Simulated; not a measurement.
# 5-layer 1T-PtS2 (AA) in a perpendicular field

Wanted: the out-of-plane response of the 5-layer 1T-PtS2 (AA). A positive field points along +c.

Program: an electronic-structure code. Level of theory: plane-wave DFT, PBE-D3(BJ), built-in PAW. Results are calculated unless marked as measured.

### 1. The starting structure

The cell holds 15 atoms: 10 S and 5 Pt. Its edges and angles: a = 3.570 Å, b = 3.570 Å, c = 75.170 Å, α = 90.0°, β = 90.0°, γ = 120.0°. Regions: layer 1: 1T-PtS2, 3 atoms (2 S and 1 Pt); layer 2: 1T-PtS2, 3 atoms (2 S and 1 Pt); layer 3: 1T-PtS2, 3 atoms (2 S and 1 Pt); layer 4: 1T-PtS2, 3 atoms (2 S and 1 Pt); layer 5: 1T-PtS2, 3 atoms (2 S and 1 Pt). Vacuum lies along c.

Structure file:

```cif
data_structure
_symmetry_space_group_name_H-M 'P 1'
_symmetry_Int_Tables_number 1
_cell_length_a 3.5700
_cell_length_b 3.5700
_cell_length_c 75.1704
_cell_angle_alpha 90.000
_cell_angle_beta 90.000
_cell_angle_gamma 120.000
_cell_volume 829.69
loop_
_atom_site_label
_atom_site_type_symbol
_atom_site_fract_x
_atom_site_fract_y
_atom_site_fract_z
_atom_site_occupancy
S1 S 0.66667 0.33333 0.35320 1
Pt2 Pt 0.00000 0.00000 0.36659 1
S3 S 0.33333 0.66667 0.37999 1
S4 S 0.66667 0.33333 0.41990 1
Pt5 Pt 0.00000 0.00000 0.43330 1
S6 S 0.33333 0.66667 0.44669 1
S7 S 0.66667 0.33333 0.48660 1
Pt8 Pt 0.00000 0.00000 0.50000 1
S9 S 0.33333 0.66667 0.51340 1
S10 S 0.66667 0.33333 0.55331 1
Pt11 Pt 0.00000 0.00000 0.56670 1
S12 S 0.33333 0.66667 0.58010 1
S13 S 0.66667 0.33333 0.62001 1
Pt14 Pt 0.00000 0.00000 0.63341 1
S15 S 0.33333 0.66667 0.64680 1
```

### 2. Relaxation

The starting cell is a guess, so the in-plane lattice and the atoms are relaxed first, with the slab cut off from its images along the normal.

Input file input.yaml:

```yaml
crystal:
  lattice:
    - [3.57, 0.0, 0.0]
    - [-1.785, 3.0917106915, 0.0]
    - [0.0, 0.0, 75.1704319631]
  atoms:
    - { symbol: S, position: [0.6666666667, 0.3333333333, 0.353197385] }
    - { symbol: Pt, position: [0.0, 0.0, 0.3665941844] }
    - { symbol: S, position: [0.3333333333, 0.6666666667, 0.3799909838] }
    - { symbol: S, position: [0.6666666667, 0.3333333333, 0.4199002928] }
    - { symbol: Pt, position: [0.0, 0.0, 0.4332970922] }
    - { symbol: S, position: [0.3333333333, 0.6666666667, 0.4466938916] }
    - { symbol: S, position: [0.6666666667, 0.3333333333, 0.4866032006] }
    - { symbol: Pt, position: [0.0, 0.0, 0.5] }
    - { symbol: S, position: [0.3333333333, 0.6666666667, 0.5133967994] }
    - { symbol: S, position: [0.6666666667, 0.3333333333, 0.5533061084] }
    - { symbol: Pt, position: [0.0, 0.0, 0.5667029078] }
    - { symbol: S, position: [0.3333333333, 0.6666666667, 0.5800997072] }
    - { symbol: S, position: [0.6666666667, 0.3333333333, 0.6200090162] }
    - { symbol: Pt, position: [0.0, 0.0, 0.6334058156] }
    - { symbol: S, position: [0.3333333333, 0.6666666667, 0.646802615] }
  periodic: [true, true, false]
kpoints:
  mp_grid: { grid: [12, 12, 1] }
hamiltonian:
  xc: pbe
  dispersion: d3bj
scf:
  occupations: { method: fermi_dirac, width: 0.05 }
  convergence: { dr2_threshold: 1.0e-09 }
relax:
  f_tol: 0.004
  max_steps: 90
  cell: {}
output:
  write_potential: true
  write_density: true
  volumetric_format: npy
```

The run is started by

```sh
$ dft run input.yaml --threads 4 --pin off --max-ram 16384MiB --backend cpu --events-out ev --progress --plain --runs-dir out
```

Numbers of over 12 decimals in the logs are rounded to 6 here.

The program printed:

```text
Warning: relax.cell: scf.convergence.dr2_threshold = 1e-9 eV is looser than the 1.4584167375e-10 eV advised for a relaxation that steers and ends on the stress (1e-10 eV for each atom of the cell: 15, times the square of relax.cell.stress_2d_tol = 0.05 N/m over 32.1 Å (the atoms' height at the walk's start and 5 Å past either face), 1.559e-2 GPa, over a crystal's default 0.05). What an SCF threshold leaves in a stress goes as its square root, and in the free energy as the threshold itself, and one threshold admits the most on a small cell: [figures from the program's tests cut] Set scf.convergence.dr2_threshold to 1.4584167375e-10 eV or tighter. [rest of the remark cut]
Engine: dft, aarch64-unknown-linux-gnu
Pseudopotentials: kind: paw
Pseudopotential: S, paw, valence charge 6, recommended cutoff 420 eV (normal), S.paw
Pseudopotential: Pt, paw, valence charge 18, recommended cutoff 420 eV (normal), Pt.paw
Functional definition: PBE
  parameter kappa = 0.804
  parameter beta = 0.066725
  exchange = pbe_x(kappa = kappa, mu = beta*pi^2/3)
  correlation = pbe_c(beta = beta)
Crystal: 15 atoms, lattice volume = 829.687 Å³
Basis set: ecut = 420 eV, 15977 PW (Γ), exchange–correlation on 48×48×1024 points (8 copies of the dense FFT grid, shifted against one another)
Bands: 90, of which v1, the nominal top of the filled ones, is band 75 counted from 1 (74 counted from 0)
Symmetry: 12 space group operations
Space group: P-3m1 (ITA 164), of the structure as read, at distance tolerance 9.4e-5 Å
k-points: 19 of 144
Non-local potential: S, projectors of the file, l = 0: 2, l = 1: 2, l = 2: 2
Non-local potential: Pt, projectors of the file, l = 0: 3, l = 1: 2, l = 2: 2, l = 3: 1
PAW form: soft (Blöchl's): semilocal exchange-correlation on the pseudo side does not see the compensation charge
PAW one-centre angular grid: S, 110 points (default); XC on 64 Gauss nodes
PAW one-centre angular grid: Pt, 590 points (default); XC on 64 Gauss nodes
Initial density: superposition of atomic densities (neutral atoms: chi_scale 0, normalization atom), corrected by the library's trained network
Initial wavefunctions: pseudopotential atomic-orbital guess
Functional: x = pbe(κ = 0.804, μ = 0.219515), c = pbe(β = 0.066725)
SCF iter   1: F=—  HF=-71643.607607 eV  |F-HF|=—  |Δ(HF+E_count)|=         —  Δρ=2.55e-3  dr2=9.89e-2  ethr=1.77e-3  ⟨swp⟩=16.1  Hψ=12793  notcnv=0  defer=11
preconditioner: auto → Resta (q_TF=auto, 2.052 Å⁻¹)  ε∞=3.1  [insulator: Δε(μ)=1.034 eV  Ē_g=9.372 eV  σ=0.050 eV  W_gap=1.00  n_scr=90 (ndim 8)  ℏωp=13.5 eV  f_vac=0.662  D(μ)=0.00/eV (n_scr^D=0)  ε∞_Penn≈3.1  vacuum switching on, ρ_ref=6.4e-3 e/Å³]
SCF iter   2: F=—  HF=-71643.588402 eV  |F-HF|=—  |Δ(HF+E_count)|=   1.92e-2  Δρ=1.30e-3  dr2=1.40e-2  ethr=6.59e-5  ⟨swp⟩=3.7  Hψ=4434  notcnv=0  defer=96
SCF iter   3: F=—  HF=-71643.588641 eV  |F-HF|=—  |Δ(HF+E_count)|=   2.39e-4  Δρ=5.91e-4  dr2=5.48e-3  ethr=9.32e-6  ⟨swp⟩=3.2  Hψ=3801  notcnv=0  defer=96
SCF iter   4: F=—  HF=-71643.588351 eV  |F-HF|=—  |Δ(HF+E_count)|=   2.90e-4  Δρ=2.19e-4  dr2=4.57e-4  ethr=3.65e-6  ⟨swp⟩=2.4  Hψ=2742  notcnv=0  defer=96
SCF iter   5: F=—  HF=-71643.588504 eV  |F-HF|=—  |Δ(HF+E_count)|=   1.53e-4  Δρ=1.16e-4  dr2=4.41e-4  ethr=3.05e-7  ⟨swp⟩=3.9  Hψ=3982  notcnv=0  defer=96
SCF iter   6: F=—  HF=-71643.588461 eV  |F-HF|=—  |Δ(HF+E_count)|=   4.30e-5  Δρ=2.81e-5  dr2=9.82e-6  ethr=2.94e-7  ⟨swp⟩=2.3  Hψ=2228  notcnv=0  defer=96
SCF iter   7: F=—  HF=-71643.589100 eV  |F-HF|=—  |Δ(HF+E_count)|=   6.39e-4  Δρ=2.08e-5  dr2=1.36e-5  ethr=6.54e-9  ⟨swp⟩=3.7  Hψ=4479  notcnv=0  defer=96
SCF iter   8: F=—  HF=-71643.589099 eV  |F-HF|=—  |Δ(HF+E_count)|=   7.43e-7  Δρ=9.99e-6  dr2=2.50e-6  ethr=6.54e-9  ⟨swp⟩=2.3  Hψ=2369  notcnv=0  defer=96
SCF iter   9: F=—  HF=-71643.589099 eV  |F-HF|=—  |Δ(HF+E_count)|=   2.56e-7  Δρ=2.48e-6  dr2=6.76e-8  ethr=1.67e-9  ⟨swp⟩=3.6  Hψ=3497  notcnv=0  defer=96
SCF iter  10: F=—  HF=-71643.589099 eV  |F-HF|=—  |Δ(HF+E_count)|=   1.39e-8  Δρ=6.74e-7  dr2=4.86e-9  ethr=4.50e-11  ⟨swp⟩=3.4  Hψ=3976  notcnv=0  defer=96
SCF iter  11: F=—  HF=-71643.589099 eV  |F-HF|=—  |Δ(HF+E_count)|=   1.30e-9  Δρ=4.47e-7  dr2=2.41e-9  ethr=1.00e-12  ⟨swp⟩=12.7  Hψ=15257  notcnv=0
SCF iter  12: F=-71643.589099 eV  HF=-71643.589099 eV  |F-HF|=1.38e-9  |Δ(HF+E_count)|=  7.71e-10  Δρ=9.53e-8  dr2=7.01e-11  ethr=1.00e-12  ⟨swp⟩=8.1  Hψ=12065  notcnv=0
SCF 1 converged in 12 iterations: F = -71643.589099 eV  dr2 = 7.01e-11
  greatest PAW one-centre occupation: 1.000 electrons in one spin orbital (limit 2), on the Pt atom at site 7 (counted from 0), in its partial waves of l = 0
relax step   1: F+E_penalty+E_count = -71643.58909905 eV  Δ(F+E_penalty+E_count) = +0.000e0 eV  max|allowed force component| = 3.088e0 eV/Å  Δτ_max = 0.0000 Å  P = +48.192 N/m  Ω = 829.687 Å³  fix = [c, alpha, beta]  reactions: c +0.000 N/m  (12 SCF iters, accepted)
Crystal: 15 atoms, lattice volume = 837.218 Å³
Basis set: ecut = 420 eV, 16085 PW (Γ), exchange–correlation on 48×48×1024 points (8 copies of the dense FFT grid, shifted against one another)
Initial density: handed on by an earlier stage of this run
Initial wavefunctions: those handed on with the density
iter 1 solved again at ethr=2.50e-4 eV; its pass at ethr=3.10e-3 eV (dr2=3.76e-1 eV) is discarded
SCF iter   1: F=—  HF=-71646.818482 eV  |F-HF|=—  |Δ(HF+E_count)|=         —  Δρ=9.16e-3  dr2=4.13e-1  ethr=2.50e-4  ⟨swp⟩=3.5  Hψ=11235  notcnv=0
preconditioner: auto → Resta (q_TF=auto, 2.048 Å⁻¹)  ε∞=3.4  [insulator: Δε(μ)=0.672 eV  Ē_g=8.617 eV  σ=0.050 eV  W_gap=1.00  n_scr=90 (ndim 8)  ℏωp=13.5 eV  f_vac=0.658  D(μ)=0.01/eV (n_scr^D=0)  ε∞_Penn≈3.4  vacuum switching on, ρ_ref=5.4e-3 e/Å³]
SCF iter   2: F=—  HF=-71646.750739 eV  |F-HF|=—  |Δ(HF+E_count)|=   6.77e-2  Δρ=5.05e-3  dr2=1.27e-1  ethr=2.50e-4  ⟨swp⟩=2.8  Hψ=2848  notcnv=0
SCF iter   3: F=—  HF=-71646.739597 eV  |F-HF|=—  |Δ(HF+E_count)|=   1.11e-2  Δρ=2.30e-3  dr2=4.33e-2  ethr=8.49e-5  ⟨swp⟩=2.9  Hψ=3482  notcnv=0  defer=30
SCF iter   4: F=—  HF=-71646.739087 eV  |F-HF|=—  |Δ(HF+E_count)|=   5.10e-4  Δρ=8.15e-4  dr2=3.45e-2  ethr=2.89e-5  ⟨swp⟩=2.9  Hψ=3103  notcnv=0  defer=45
SCF iter   5: F=—  HF=-71646.736448 eV  |F-HF|=—  |Δ(HF+E_count)|=   2.64e-3  Δρ=3.75e-4  dr2=8.49e-4  ethr=2.30e-5  ⟨swp⟩=2.3  Hψ=2300  notcnv=0  defer=45
SCF iter   6: F=—  HF=-71646.736903 eV  |F-HF|=—  |Δ(HF+E_count)|=   4.54e-4  Δρ=2.32e-4  dr2=2.75e-3  ethr=5.66e-7  ⟨swp⟩=3.4  Hψ=4168  notcnv=0  defer=47
[...]
relax step   6: F+E_penalty+E_count = -71646.89725988 eV  Δ(F+E_penalty+E_count) = -3.157e-3 eV  max|allowed force component| = 4.064e-2 eV/Å  Δτ_max = 0.1955 Å  P = -0.199 N/m  Ω = 832.330 Å³  energy of the carried Pulay correction = -2.149e-4 eV  fix = [c, alpha, beta]  reactions: c -0.000 N/m  (12 SCF iters, accepted)
[...]
relax step   7: F+E_penalty+E_count = -71646.89860705 eV  Δ(F+E_penalty+E_count) = -1.347e-3 eV  max|allowed force component| = 1.520e-2 eV/Å  Δτ_max = 0.0679 Å  P = -0.046 N/m  Ω = 832.057 Å³  energy of the carried Pulay correction = -1.927e-4 eV  fix = [c, alpha, beta]  reactions: c -0.000 N/m  (12 SCF iters, accepted)
[...]
relax step   8: F+E_penalty+E_count = -71646.89933736 eV  Δ(F+E_penalty+E_count) = -7.303e-4 eV  max|allowed force component| = 4.983e-3 eV/Å  Δτ_max = 0.0272 Å  P = -0.008 N/m  Ω = 831.518 Å³  energy of the carried Pulay correction = -1.489e-4 eV  fix = [c, alpha, beta]  reactions: c -0.000 N/m  (11 SCF iters, accepted)
[...]
relax step   9: F+E_penalty+E_count = -71646.89935142 eV  Δ(F+E_penalty+E_count) = -1.406e-5 eV  max|allowed force component| = 1.809e-3 eV/Å  Δτ_max = 0.0088 Å  P = -0.010 N/m  Ω = 831.615 Å³  energy of the carried Pulay correction = -1.568e-4 eV  fix = [c, alpha, beta]  reactions: c -0.000 N/m  (9 SCF iters, accepted)
Initial wavefunctions: pseudopotential atomic-orbital guess (no wavefunctions were taken with the density)
iter 1 solved again at ethr=7.07e-8 eV; its pass at ethr=3.10e-3 eV (dr2=1.06e-4 eV) is discarded
SCF iter   1: F=—  HF=-71646.898509 eV  |F-HF|=—  |Δ(HF+E_count)|=         —  Δρ=1.58e-5  dr2=5.95e-8  ethr=7.07e-8  ⟨swp⟩=6.3  Hψ=20833  notcnv=0
preconditioner: auto → LDOS  [insulator: Δε(μ)=0.381 eV  Ē_g=8.628 eV  σ=0.050 eV  W_gap=0.90  n_scr=90 (ndim 8)  ℏωp=13.5 eV  f_vac=0.674  D(μ)=0.10/eV (n_scr^D=2)  ε∞_Penn≈3.4  β→1.0]
SCF iter   2: F=—  HF=-71646.899476 eV  |F-HF|=—  |Δ(HF+E_count)|=   9.67e-4  Δρ=1.59e-6  dr2=1.81e-8  ethr=3.97e-11  ⟨swp⟩=5.3  Hψ=6812  notcnv=0  defer=1
SCF iter   3: F=—  HF=-71646.899473 eV  |F-HF|=—  |Δ(HF+E_count)|=   2.83e-6  Δρ=6.95e-7  dr2=1.01e-8  ethr=1.21e-11  ⟨swp⟩=3.1  Hψ=3539  notcnv=0  defer=1
SCF iter   4: F=—  HF=-71646.899475 eV  |F-HF|=—  |Δ(HF+E_count)|=   2.39e-6  Δρ=3.11e-7  dr2=4.12e-9  ethr=6.71e-12  ⟨swp⟩=2.6  Hψ=2759  notcnv=0  defer=1
SCF iter   5: F=-71646.899476 eV  HF=-71646.899475 eV  |F-HF|=2.37e-7  |Δ(HF+E_count)|=   2.08e-7  Δρ=1.06e-7  dr2=1.40e-10  ethr=1.00e-12  ⟨swp⟩=16.4  Hψ=16135  notcnv=0
SCF 10 converged in 5 iterations: F = -71646.899476 eV  dr2 = 1.40e-10
relax step  10: F+E_penalty+E_count = -71646.89947567 eV  Δ(F+E_penalty+E_count) = -1.242e-4 eV  max|allowed force component| = 1.804e-3 eV/Å  Δτ_max = 0.0000 Å  P = -0.029 N/m  Ω = 831.615 Å³  fix = [c, alpha, beta]  reactions: c -0.000 N/m  stress off target by 2.95e-2 N/m on what of the cell is left free  SCF on the basis re-selected at this cell (its energy is not comparable with the rows above)  (5 SCF iters)
basis re-selected at this cell: Δ(F+E_penalty+E_count) = -1.242e-4 eV, ΔP = -0.020 N/m vs the last step (what re-selecting the basis moved, of the pressure what is left beyond the Pulay correction that the steps carried, after the strain that the cell walked since its last selection, with what the two solves' SCF thresholds leave and, on support functions, any second-order correction that the steps lacked; it is no m [...]
WARN: The output density's exchange-correlation potential varies sharply where the density is thin. Do not read a vacuum level from v_tot or v_xc, or from such a field of the output density. On a cell that repeats whose density bears no net charge and no dipole along the vacuum's axis use v_es (v_loc + v_h of the components); under efield.dipole_correction with no amplitude use v_es + v_field, which holds any externa [...]
SCF converged after 5 iterations
Free energy (F): -71646.899476 eV
Harris-Foulkes:  -71646.899475 eV  (|F-HF|=2.37e-7)
Internal energy: -71646.897924 eV  (E = F + TS)
E sigma→0 (E₀):  -71646.898700 eV
Entropy (-TS):   -0.001552 eV (-0.103 meV/atom)
Fermi energy:    -5.102720 eV
--- Per-component energies (eV) ---
  E_band       = -4058.611451
  E_kinetic    = 4253.608817
  E_local      = -2049872.889921  (includes V_loc(G=0)·N_el)
  E_nonlocal   = 1276.794715
  E_hartree    = 1022081.660623
  E_xc         = -2281.350178
  E_vxc        = -2390.845650  (∫ρ·V_xc dr)
  E_paw        = -53269.497521  (= ΣΔE_a)
  E_vpaw       = -1488.603626  (= ΣTr[D̂ρ^β])
  E_aug_tail   = 0.000956  (compensation charges beyond the density's cutoff)
  E_ewald      = 1006170.953826
  E_disp       = -6.179239  (pairwise vdW)
  E_smearing   = -0.001552  (= −TS)
  E_closure    = -0.000000  (closes the sum)
  Σ components = -71646.899476   (vs F -71646.899476, Δ=0.00e0)
--- Forces (eV/Å), atoms counted from 1 ---
  atom   1  S      0.00000000    -0.00000000     0.00093770
  atom   2  Pt     0.00000000     0.00000000    -0.00180360
  atom   3  S     -0.00000000     0.00000000     0.00110705
  atom   4  S      0.00000000     0.00000000    -0.00076163
  atom   5  Pt     0.00000000    -0.00000000     0.00099691
  atom   6  S      0.00000000     0.00000000    -0.00047038
  atom   7  S      0.00000000    -0.00000000     0.00009982
  atom   8  Pt     0.00000000     0.00000000     0.00000000
  atom   9  S     -0.00000000     0.00000000    -0.00009982
  atom  10  S      0.00000000    -0.00000000     0.00047038
  atom  11  Pt    -0.00000000     0.00000000    -0.00099691
  atom  12  S     -0.00000000     0.00000000     0.00076163
  atom  13  S      0.00000000    -0.00000000    -0.00110705
  atom  14  Pt     0.00000000    -0.00000000     0.00180360
  atom  15  S     -0.00000000     0.00000000    -0.00093770
  max |Σ_I F_I| component: 2.75e-18 eV/Å
--- 2D stress c σ (N/m, compression-positive) ---
       -0.029454      -0.000000       0.000000
       -0.000000      -0.029454       0.000000
        0.000000       0.000000      -0.000000
  P = ½ c Tr σ = -0.0295 N/m
--- Band table (eV; the first three rows and the last of 19) ---
  k-point 0: bands = [... 71 lower, -6.4655, -6.1053, -5.6313, -5.2129, -3.7956, -3.7956, -3.5615, -3.5615, ... 11 higher]
  k-point 1: bands = [... 71 lower, -5.9193, -5.7148, -5.5067, -5.3230, -4.0219, -3.9457, -3.8780, -3.6887, ... 11 higher]
  k-point 2: bands = [... 71 lower, -6.1632, -5.8374, -5.6026, -5.3910, -4.3065, -4.2049, -4.2032, -4.0999, ... 11 higher]
  k-point 18: bands = [... 71 lower, -7.0943, -7.0943, -6.9630, -6.9630, -4.8041, -4.8041, -4.4954, -4.4954, ... 11 higher]
  the weakly bound empty levels are not read free of the cell's end (no_gap_told)
--- Relaxed structure (9 steps of the walk, 9 accepted, 1 SCFs on fresh bases) ---
  F+E_penalty+E_count = -71646.89947567 eV   max|allowed force component| = 1.804e-3 eV/Å   (the final SCF, on the basis selected at the relaxed cell)
  cell:  # Å, volume = 831.6149 Å³
    - [3.574146, 0.0, 0]
    - [-1.787073, 3.095301, 0]
    - [0, 0, 75.1704319631]
  atoms:
    - { symbol: S, position: [0.666667, 0.333333, 0.358763] }
    - { symbol: Pt, position: [0, 0, 0.375181] }
    - { symbol: S, position: [0.333333, 0.666667, 0.391166] }
    - { symbol: S, position: [0.666667, 0.333333, 0.421583] }
    - { symbol: Pt, position: [0, 0, 0.437704] }
    - { symbol: S, position: [0.333333, 0.666667, 0.453813] }
    - { symbol: S, position: [0.666667, 0.333333, 0.483884] }
    - { symbol: Pt, position: [0, 0, 0.5] }
    - { symbol: S, position: [0.333333, 0.666667, 0.516116] }
    - { symbol: S, position: [0.666667, 0.333333, 0.546187] }
    - { symbol: Pt, position: [0, 0, 0.562296] }
    - { symbol: S, position: [0.333333, 0.666667, 0.578417] }
    - { symbol: S, position: [0.666667, 0.333333, 0.608834] }
    - { symbol: Pt, position: [0, 0, 0.624819] }
    - { symbol: S, position: [0.333333, 0.666667, 0.641237] }
```

The job ended after 5.4 min (4 threads of Arm Neoverse V1, shared host; peak memory 2.5 GiB; 22 min of CPU time).

Relaxation path:

| step | energy less that of the first step (eV) | largest force component (eV/Å) | volume (Å³) |
| --- | --- | --- | --- |
| 1 | 0.0000 | 3.0884 | 829.69 |
| 2 | -3.1483 | 0.4187 | 837.22 |
| 3 | -3.2578 | 0.1225 | 818.76 |
| 4 | -3.2857 | 0.0555 | 824.68 |
| 5 | -3.3050 | 0.0147 | 829.42 |
| 6 | -3.3082 | 0.0406 | 832.33 |
| 7 | -3.3095 | 0.0152 | 832.06 |
| 8 | -3.3102 | 0.0050 | 831.52 |
| 9 | -3.3103 | 0.0018 | 831.61 |
| 10* | -3.3104 | 0.0018 | 831.61 |

Relaxation steps marked * repeat the geometry before them on a plane-wave basis chosen anew for their cell, so energy and pressure can jump there.

The run keeps the 12 symmetry operations that it works with, so distortions that break them were not tested.

| cell as run | before | after | change |
| --- | --- | --- | --- |
| a (Å) | 3.570 | 3.574 | +0.1 % |
| b (Å) | 3.570 | 3.574 | +0.1 % |

The atoms that moved most (Å, along periodic axes as changes of fractional coordinates times the final cell, across vacuum about the mean position):

| atom | dx | dy | dz | length |
| --- | --- | --- | --- | --- |
| S3 | 0.000 | 0.000 | 0.840 | 0.840 |
| S13 | 0.000 | 0.000 | -0.840 | 0.840 |
| Pt14 | 0.000 | 0.000 | -0.645 | 0.645 |
| Pt2 | 0.000 | 0.000 | 0.645 | 0.645 |
| S6 | 0.000 | 0.000 | 0.535 | 0.535 |
| S10 | 0.000 | 0.000 | -0.535 | 0.535 |
| S15 | 0.000 | 0.000 | -0.418 | 0.418 |
| S1 | 0.000 | 0.000 | 0.418 | 0.418 |

The relaxed structure:

```cif
data_structure
_symmetry_space_group_name_H-M 'P 1'
_symmetry_Int_Tables_number 1
_cell_length_a 3.5741
_cell_length_b 3.5741
_cell_length_c 75.1704
_cell_angle_alpha 90.000
_cell_angle_beta 90.000
_cell_angle_gamma 120.000
_cell_volume 831.61
loop_
_atom_site_label
_atom_site_type_symbol
_atom_site_fract_x
_atom_site_fract_y
_atom_site_fract_z
_atom_site_occupancy
S1 S 0.66667 0.33333 0.35876 1
Pt2 Pt 0.00000 0.00000 0.37518 1
S3 S 0.33333 0.66667 0.39117 1
S4 S 0.66667 0.33333 0.42158 1
Pt5 Pt 0.00000 0.00000 0.43770 1
S6 S 0.33333 0.66667 0.45381 1
S7 S 0.66667 0.33333 0.48388 1
Pt8 Pt 0.00000 0.00000 0.50000 1
S9 S 0.33333 0.66667 0.51612 1
S10 S 0.66667 0.33333 0.54619 1
Pt11 Pt 0.00000 0.00000 0.56230 1
S12 S 0.33333 0.66667 0.57842 1
S13 S 0.66667 0.33333 0.60883 1
Pt14 Pt 0.00000 0.00000 0.62482 1
S15 S 0.33333 0.66667 0.64124 1
```

Numbers from this step:

```
energy at zero smearing : -71646.8987 eV
```

The lattice constant a goes from 3.570 to 3.574 Å.

(Continued in part 2 of 2.)

[Logs are printed without paths, hosts, clocks, repeated set-up lines and the standing remarks that a program may print on its own settings, such as how far it seeks lower states.]

[Hosts, paths, dates, database ids (printed as entryN), source tags and the programs' standing remarks are cut or masked in the printed files.]

[Maps of the electrostatic potential energy from the program leave out the sawtooth potential of an applied field or a dipole correction, so their vacuum need not be flat; planar profiles and work functions include it.]
